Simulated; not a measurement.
# I(V) of Au(100) / 1 layer LiH / Au(100), part 2 of 2

How does Au(100) / 1 layer LiH / Au(100) conduct as the bias rises, and where does the voltage fall?

unnamed code; plane-wave DFT, PBE+D3(BJ), PAW files; relaxation of a short slab with its lowest layers held; PAW set soft_1 (the session's first sound run).

So far. Step 2 (Relaxation of a short slab): One spacing between layers goes from 2.90 Å at the start to 1.86 Å. The largest force component on a free atom ends at 0.014 eV/Å, under the tolerance of 0.03, after 15 steps.

**3. Current against voltage**

Bulk layers are now laid under and over the relaxed middle, so that the leads repeat exactly. The density is solved on a 7×7 mesh with one point along the slab's normal, since vacuum closes the cell; the transmission takes a finer 18×18 mesh, because tunnelling weighs small parts of the zone. The current is taken at 300 K, and the energy step of 0.036 eV resolves that Fermi function; the density is filled with the wider smearing of 0.1 eV, which the coarser mesh needs. The outer part of each lead acts as a reservoir.

This step: plane-wave DFT, PBE, PAW files; density and current solved under bias between two reservoirs (Landauer), middle relaxed in a short slab, bulk layers laid on; PAW set soft_1.

System of this step: Au(100) / 1 layer LiH / Au(100). The cell holds 27 atoms: 25 Au, 1 H and 1 Li. Cell: a = 2.884 Å, b = 2.884 Å, c = 64.793 Å, α = 90.0°, β = 90.0°, γ = 90.0°. It derives from LiH and Au. Regions: left lead, 13 atoms (13 Au); barrier, 2 atoms (1 H and 1 Li); right lead, 12 atoms (12 Au). Vacuum lies along c.

Input file input.yaml:

```yaml
crystal:
  lattice:
    - [2.8837582304, 0.0, 0.0]
    - [0.0, 2.8837582304, 0.0]
    - [0.0, 0.0, 64.7925503617]
  atoms:
    - { symbol: Au, position: [0.0, 0.0, 0.1080371117] }
    - { symbol: Au, position: [0.5, 0.5, 0.1395087082] }
    - { symbol: Au, position: [0.0, 0.0, 0.1709803047] }
    - { symbol: Au, position: [0.5, 0.5, 0.2024519011] }
    - { symbol: Au, position: [0.0, 0.0, 0.2339234976] }
    - { symbol: Au, position: [0.5, 0.5, 0.2653950941] }
    - { symbol: Au, position: [0.0, 0.0, 0.2968666906] }
    - { symbol: Au, position: [0.5, 0.5, 0.3283382871] }
    - { symbol: Au, position: [0.0, 0.0, 0.3598098835] }
    - { symbol: Au, position: [0.5, 0.5, 0.39128148] }
    - { symbol: Au, position: [0.0, 0.0, 0.4227530765] }
    - { symbol: Au, position: [0.5, 0.5, 0.4548446202] }
    - { symbol: Au, position: [0.0, 0.0, 0.4873399092] }
    - { symbol: H, position: [0.0, 0.0, 0.5160626294] }
    - { symbol: Li, position: [0.5, 0.5, 0.5160755431] }
    - { symbol: Au, position: [0.0, 0.0, 0.544795984] }
    - { symbol: Au, position: [0.5, 0.5, 0.5772469235] }
    - { symbol: Au, position: [0.0, 0.0, 0.60871852] }
    - { symbol: Au, position: [0.5, 0.5, 0.6401901165] }
    - { symbol: Au, position: [0.0, 0.0, 0.6716617129] }
    - { symbol: Au, position: [0.5, 0.5, 0.7031333094] }
    - { symbol: Au, position: [0.0, 0.0, 0.7346049059] }
    - { symbol: Au, position: [0.5, 0.5, 0.7660765024] }
    - { symbol: Au, position: [0.0, 0.0, 0.7975480989] }
    - { symbol: Au, position: [0.5, 0.5, 0.8290196953] }
    - { symbol: Au, position: [0.0, 0.0, 0.8604912918] }
    - { symbol: Au, position: [0.5, 0.5, 0.8919628883] }
kpoints:
  mp_grid: { grid: [7, 7, 1] }
hamiltonian:
  xc: pbe
  pseudopotentials: { kind: paw, paw: { folder: soft_1 } }
scf:
  occupations: { method: fermi_dirac, width: 0.1 }
  max_iter: 80
output:
  current_voltage:
    leads: [[4, 6], [21, 23]]
    bias: [0.25, 0.5, 1.0]
    kmesh: [18, 18]
    de: 0.036
    electrode_ends: [12, 15]
  write_potential: true
  write_density: true
  volumetric_format: npy
  elf: true
```

The run is started by

```
$ dft run input.yaml --threads 4 --pin off --max-ram 15360MiB --backend cpu --events-out ev --progress --plain --runs-dir out
```

Numbers of over 12 decimals in the logs are rounded to 6 here.

What it wrote:

```text
[...]
Crystal: 27 atoms, lattice volume = 538.819 Å³
Basis set: ecut = 420 eV, 10477 PW (Γ)
Bands: 288, of which v1, the nominal top of the filled ones, is band 240 counted from 1 (239 counted from 0)
Symmetry: 8 space group operations
[...]
k-points: 10 of 49
[...]
SCF iter   1: F=—  HF=-329009.469310 eV  |F-HF|=—  |Δ(HF+E_count)|=         —  Δρ=6.52e-2  dr2=5.91e1  ethr=3.10e-3  ⟨swp⟩=5.8  Hψ=10508  notcnv=0  defer=102
[...]
SCF iter   9: F=-329000.851178 eV  HF=-329000.851178 eV  |F-HF|=2.52e-8  |Δ(HF+E_count)|=   1.35e-7  Δρ=3.94e-6  dr2=6.95e-8  ethr=2.09e-11  ⟨swp⟩=15.4  Hψ=14625  notcnv=0
SCF 1 converged in 9 iterations: F = -329000.851178 eV  dr2 = 6.95e-8
[...]
bias +0 V, iteration  1: dr2 1.15e-1 eV, mean Fermi level 15.4083 eV
bias +0 V, iteration  2: dr2 9.98e-3 eV, mean Fermi level 15.4051 eV
bias +0 V, iteration  3: dr2 3.15e-4 eV, mean Fermi level 15.4079 eV
bias +0 V, iteration  4: dr2 2.37e-5 eV, mean Fermi level 15.4085 eV
bias +0 V, iteration  5: dr2 3.26e-6 eV, mean Fermi level 15.4086 eV
bias +0 V, iteration  6: dr2 4.33e-7 eV, mean Fermi level 15.4087 eV
bias +0 V, iteration  7: dr2 8.89e-9 eV, mean Fermi level 15.4087 eV
bias +0.25 V, iteration  1: dr2 3.59e0 eV, mean Fermi level 15.4087 eV
bias +0.25 V, iteration  2: dr2 5.10e-1 eV, mean Fermi level 15.4079 eV
bias +0.25 V, iteration  3: dr2 2.54e-2 eV, mean Fermi level 15.4081 eV
bias +0.25 V, iteration  4: dr2 3.36e-4 eV, mean Fermi level 15.4081 eV
bias +0.25 V, iteration  5: dr2 5.53e-5 eV, mean Fermi level 15.4080 eV
bias +0.25 V, iteration  6: dr2 6.35e-6 eV, mean Fermi level 15.4081 eV
bias +0.25 V, iteration  7: dr2 5.09e-7 eV, mean Fermi level 15.4081 eV
bias +0.25 V, iteration  8: dr2 6.07e-8 eV, mean Fermi level 15.4081 eV
bias +0.5 V, iteration  1: dr2 4.23e-4 eV, mean Fermi level 15.4082 eV
bias +0.5 V, iteration  2: dr2 1.85e-5 eV, mean Fermi level 15.4083 eV
bias +0.5 V, iteration  3: dr2 2.53e-6 eV, mean Fermi level 15.4083 eV
bias +0.5 V, iteration  4: dr2 1.33e-6 eV, mean Fermi level 15.4084 eV
bias +0.5 V, iteration  5: dr2 1.98e-8 eV, mean Fermi level 15.4084 eV
bias +1 V, iteration  1: dr2 1.21e-2 eV, mean Fermi level 15.4109 eV
bias +1 V, iteration  2: dr2 1.85e-3 eV, mean Fermi level 15.4103 eV
bias +1 V, iteration  3: dr2 1.36e-4 eV, mean Fermi level 15.4098 eV
bias +1 V, iteration  4: dr2 1.61e-4 eV, mean Fermi level 15.4110 eV
bias +1 V, iteration  5: dr2 3.80e-6 eV, mean Fermi level 15.4102 eV
bias +1 V, iteration  6: dr2 1.40e-7 eV, mean Fermi level 15.4101 eV
bias +1 V, iteration  7: dr2 8.01e-9 eV, mean Fermi level 15.4101 eV
transmission: 200 of 1980 steps passed
transmission: 396 of 1980 steps passed
[...]
transmission: 1980 of 1980 steps passed
WARN: The output density's exchange-correlation potential varies sharply where the density is thin. Do not read a vacuum level from v_tot or v_xc, or from such a field of the output density. On a cell that repeats whose density bears no net charge and no dipole along the vacuum's axis use v_es (v_loc + v_h of the components); under efield.dipole_correction with no amplitude use v_es + v_field, which holds any externa [...]
SCF converged after 9 iterations
Free energy (F): -329000.851178 eV
[...]
Internal energy: -329000.660758 eV  (E = F + TS)
E sigma→0 (E₀):  -329000.755968 eV
Entropy (-TS):   -0.190419 eV (-7.053 meV/atom)
Fermi energy:    15.392582 eV
[...]
--- Band table (eV; the first three rows and the last of 10) ---
  k-point 0: bands = [... 236 lower, 13.5891, 13.5891, 13.6163, 13.6163, 13.6465, 13.6471, 13.7514, 13.7514, ... 44 higher]
  k-point 1: bands = [... 236 lower, 13.5408, 13.5587, 13.5928, 13.5977, 13.6784, 13.7399, 13.7401, 14.0508, ... 44 higher]
  k-point 2: bands = [... 236 lower, 13.4989, 13.6081, 13.6361, 13.6367, 13.9918, 14.4247, 14.8935, 15.3985, ... 44 higher]
  k-point 9: bands = [... 236 lower, 17.4845, 17.6472, 17.7320, 17.9527, 17.9744, 18.2951, 18.3002, 18.5231, ... 44 higher]
--- Current–voltage curve ---
  leads      : [4, 6] from 7.00 to 27.39 and [21, 23] from 37.40 to 57.79 Å, reservoirs outside 19.98 and 44.82
  electrodes : end at 31.58 and 35.30 Å
  density    : 305 bands, filled at a thermal energy of 1.000e-1 eV; current at 300 K
  bias (V)   current (A)   every other point   every other energy   edges, levels   drop (V)   electrons moved   misfit (meV)   iterations
        +0      0.0000e0            0.0000e0             0.0000e0        0.0000e0     +0.000            0.00e0           69.4   7
     +0.25     1.3216e-5           1.2478e-5            1.3215e-5       6.6073e-9     +0.111           1.22e-3           73.4   8
      +0.5     2.6229e-5           2.4931e-5            2.6233e-5       5.2389e-9     +0.220           2.43e-3           89.3   5
        +1     5.2084e-5           4.9646e-5            5.2084e-5       1.1326e-9     +0.430           4.78e-3          127.2   7
  At 0 V the conductance is 5.3264e-5 S, 6.4050e14 S/m².
```

It took 15 min on 4 threads of Arm Neoverse V1, shared host; peak memory 4.1 GiB.

Reading the cycles: dr2 is the Hartree energy of the density residual (eV), the measure of convergence; HF is the Harris–Foulkes estimate of the energy, which meets the free energy F at convergence.

This step gave:

```yaml
free_energy: -329000.8512 eV
energy_at_zero_smearing: -329000.7560 eV
fermi_energy: 15.39 eV
conductance_at_0_v: 6.40e14 S/m²
conductance_at_0_v_per_cell: 0.6874 G₀
current_at_0p25_v: 1.32e-5 A
voltage_drop_at_0p25_v: 0.1106 V
current_at_0p5_v: 2.62e-5 A
voltage_drop_at_0p5_v: 0.2204 V
current_at_1_v: 5.21e-5 A
voltage_drop_at_1_v: 0.4296 V
cell_area: 8.316 Å²
i_v_at_the_lowest_positive_bias_per_cell: 0.6823 G₀
```

Cell area 8.316 Å². Current through one cell, I against bias:

| bias (V) | current through one cell, I (μA) |
| --- | --- |
| 0.000 | 0 |
| 0.250 | 13.2 |
| 0.500 | 26.2 |
| 1.000 | 52.1 |

Curves for up to five of the biases; the window between the two Fermi levels is ±V/2. The transmission per spin, zone mean by energy, zero at the mean Fermi level; read off at these points:

| energy (eV) | 0 V | 0.25 V | 0.5 V | 1 V |
| --- | --- | --- | --- | --- |
| -0.792 | - | - | - | 0.668 |
| -0.720 | - | - | - | 0.670 |
| -0.648 | - | - | - | 0.672 |
| -0.540 | - | - | 0.676 | 0.663 |
| -0.468 | - | - | 0.671 | 0.671 |
| -0.396 | - | 0.683 | 0.674 | 0.671 |
| -0.324 | - | 0.674 | 0.673 | 0.672 |
| -0.252 | 0.673 | 0.673 | 0.669 | 0.667 |
| -0.144 | 0.676 | 0.673 | 0.670 | 0.670 |
| -0.072 | 0.688 | 0.684 | 0.676 | 0.670 |
| -0.036 | 0.688 | 0.686 | 0.680 | 0.669 |
| 0.000 | 0.685 | 0.687 | 0.656 | 0.673 |
| 0.072 | 0.696 | 0.683 | 0.687 | 0.666 |
| 0.144 | 0.690 | 0.692 | 0.683 | 0.676 |
| 0.216 | 0.698 | 0.684 | 0.663 | 0.673 |
| 0.252 | 0.695 | 0.683 | 0.682 | 0.680 |
| 0.324 | - | 0.691 | 0.687 | 0.674 |
| 0.396 | - | 0.688 | 0.687 | 0.677 |
| 0.468 | - | - | 0.661 | 0.687 |
| 0.540 | - | - | 0.692 | 0.683 |
| 0.648 | - | - | - | 0.691 |
| 0.720 | - | - | - | 0.695 |
| 0.792 | - | - | - | 0.695 |

Table of open channels of the leads at 0 V, zone mean by energy, zero at the Fermi level:

| energy (eV) | channels left | channels right |
| --- | --- | --- |
| -0.288 | 0.892 | 0.892 |
| -0.252 | 0.892 | 0.892 |
| -0.216 | 0.892 | 0.904 |
| -0.180 | 0.904 | 0.904 |
| -0.144 | 0.917 | 0.917 |
| -0.108 | 0.929 | 0.929 |
| -0.072 | 0.929 | 0.929 |
| -0.036 | 0.929 | 0.929 |
| 0.000 | 0.941 | 0.941 |
| 0.036 | 0.966 | 0.966 |
| 0.072 | 0.966 | 0.966 |
| 0.108 | 0.966 | 0.941 |
| 0.144 | 0.966 | 0.966 |
| 0.180 | 0.978 | 0.978 |
| 0.216 | 0.991 | 0.991 |
| 0.252 | 0.978 | 0.978 |
| 0.288 | 0.966 | 0.966 |

The Hartree potential energy less that at 0 V, planar mean by z:

| z (Å) | 0.25 V (eV) | 0.5 V (eV) | 1 V (eV) |
| --- | --- | --- | --- |
| 0.0 | -0.00349 | -0.00569 | -0.00372 |
| 2.5 | 0.0515 | 0.103 | 0.214 |
| 5.0 | 0.105 | 0.209 | 0.424 |
| 7.5 | 0.116 | 0.235 | 0.480 |
| 10.0 | 0.108 | 0.218 | 0.442 |
| 12.5 | 0.0866 | 0.173 | 0.352 |
| 15.0 | 0.0719 | 0.144 | 0.290 |
| 17.5 | 0.0576 | 0.114 | 0.228 |
| 20.0 | 0.0512 | 0.102 | 0.200 |
| 22.5 | 0.0536 | 0.107 | 0.203 |
| 25.0 | 0.0498 | 0.101 | 0.200 |
| 27.5 | 0.0497 | 0.0988 | 0.190 |
| 30.0 | 0.0435 | 0.0864 | 0.165 |
| 32.5 | 0.0206 | 0.0419 | 0.0801 |
| 35.0 | -0.0305 | -0.0602 | -0.123 |
| 37.5 | -0.0475 | -0.0950 | -0.193 |
| 40.0 | -0.0495 | -0.0989 | -0.199 |
| 42.5 | -0.0514 | -0.101 | -0.197 |
| 45.0 | -0.0583 | -0.118 | -0.238 |
| 47.5 | -0.0631 | -0.129 | -0.264 |
| 50.0 | -0.0752 | -0.153 | -0.316 |
| 52.5 | -0.0963 | -0.194 | -0.391 |
| 55.0 | -0.111 | -0.224 | -0.453 |
| 57.5 | -0.120 | -0.240 | -0.479 |
| 60.0 | -0.105 | -0.207 | -0.409 |
| 62.5 | -0.0536 | -0.105 | -0.203 |

Valence density in the ca plane at fractional y = 0.000, with atoms of Au and H within 0.2 Å of it. It is the smooth field of the valence electrons, not physical close to the nuclei.

Ten even steps from '0' (0 e/Å³) to '9' (14 e/Å³), each cell a mean:
```
00014762000000026741000001585100000003763000
00001321000000002310000000232000000001321000
00000000000000000000000000000000000000000000
00000000000000000000000000000000000000000000
00000000000000000000000000000000000000000000
00000110000000001100000000111000000000110000
00003541000000014530000001354100000002542000
00015973000000037951000002696200000014983000
```
Columns run along c (16.0 Å, from fractional 0.39 to 0.64 of the cell), rows up along a (2.9 Å). Atoms in or near the plane, at fractional coordinates: Au at (0.42, 0.00), Au at (0.49, 0.00), H at (0.52, 0.00), Au at (0.54, 0.00), Au at (0.61, 0.00).

ELF in the ca plane at fractional y = 0.000, with atoms of Au and H within 0.2 Å of it. It is the smooth field of the valence electrons, not physical close to the nuclei.

Ten even steps from '0' (0.10) to '9' (0.97), each cell a mean:
```
10000245654200001246642499524565310000135654
10000124442100001234432367423443210000123443
11111112221101111112222122122222111111112221
11111111111111111111111000011111111111111111
11111111111111111111221100112211111111111111
10000123332100001123332244322333110000123332
10000134543100001245542388523554310000134553
10000246764200001347753499624675310000145764
```
Columns run along c (16.0 Å, from fractional 0.38 to 0.63 of the cell), rows up along a (2.9 Å). Atoms in or near the plane, at fractional coordinates: Au at (0.42, 0.00), Au at (0.49, 0.00), H at (0.52, 0.00), Au at (0.54, 0.00), Au at (0.61, 0.00).

Electrostatic potential energy in the ca plane at fractional y = 0.000, with atoms of Au and H within 0.2 Å of it. With pseudopotentials it is smooth inside the atoms' cores, unlike the true potential.

Ten even steps from '0' (-34 eV) to '9' (18 eV), each cell a mean:
```
89999830003899999610016865872000489999840002
99999963126999999842248999985213799999963125
99999987678999999987789999998767999999997678
99999999999999999999999999999999999999999999
99999998889999999998899999999888999999998889
99999975457999999864468999997445899999985447
99999841014899999720027887873001599999951003
89999820002899999510005842761000389999830002
```
Columns run along c (16.0 Å, from fractional 0.38 to 0.63 of the cell; values clipped at the 3rd and 97th percentile), rows up along a (2.9 Å). Atoms in or near the plane, at fractional coordinates: Au at (0.42, 0.00), Au at (0.49, 0.00), H at (0.52, 0.00), Au at (0.54, 0.00), Au at (0.61, 0.00).

The biased cycles converged, and the potential of a lead differs from one period to the next by at most 127 meV, more than the few hundredths of an eV wanted.

By hand: at 1 V the transmission averages 0.672 per spin between −V/2 and V/2, so I ≈ G0 T V = 7.748×10⁻⁵ S × 0.672 × 1 V = 5.2e-5 A, against 5.2e-5 A from the program's sum.

**4. Slope of the curve**

This step: plane-wave DFT, PBE, PAW files; density and current solved under bias between two reservoirs (Landauer), differences of the sweep; PAW set soft_1.

dI/dV by differences against bias:

| bias (V) | dI/dV by differences (G0 a cell) |
| --- | --- |
| 0.125 | 0.682 |
| 0.375 | 0.672 |
| 0.750 | 0.667 |

**5. Summary of results**

| Quantity | Value |
| --- | --- |
| conductance at 0 V | 6.4e14 S/m² |
| current density at 0.25 V | 1.59e14 A/m² |
| current density at 0.5 V | 3.15e14 A/m² |
| current density at 1 V | 6.26e14 A/m² |
| voltage drop at 1 V | 0.430 V |

What this shows: The junction passes 6.3e14 A/m² at 1 V and has a conductance of 6.4e14 S/m² at 0 V. With 0.69 G0 per surface cell the junction passes 73 % of the leads' 0.94 channels, far from deep tunnelling. 43.0 % of the bias falls between the cuts in the two leads at 1 V, the rest at the reservoirs. I/V changes by a factor of 0.99 from 0.25 to 1 V: the curve is close to ohmic. The leads' potential fails to repeat by up to 127 meV, more than the few hundredths of an eV wanted. On every other k-point the current differs by up to 5.6 % (at 0.25 V), a sign, though no proof, that the mesh serves. So thin a layer is no tunnel barrier yet. Spin-orbit coupling is left out, which matters for Au. The LiH is strained by -0.12 % in plane.

[Logs are printed without paths, hosts, clocks, repeated set-up lines and the standing remarks that a program may print on its own settings, such as how far it seeks lower states.]

[Hosts, paths, dates, database ids (printed as entryN), source tags and the programs' standing remarks are cut or masked in the printed files.]
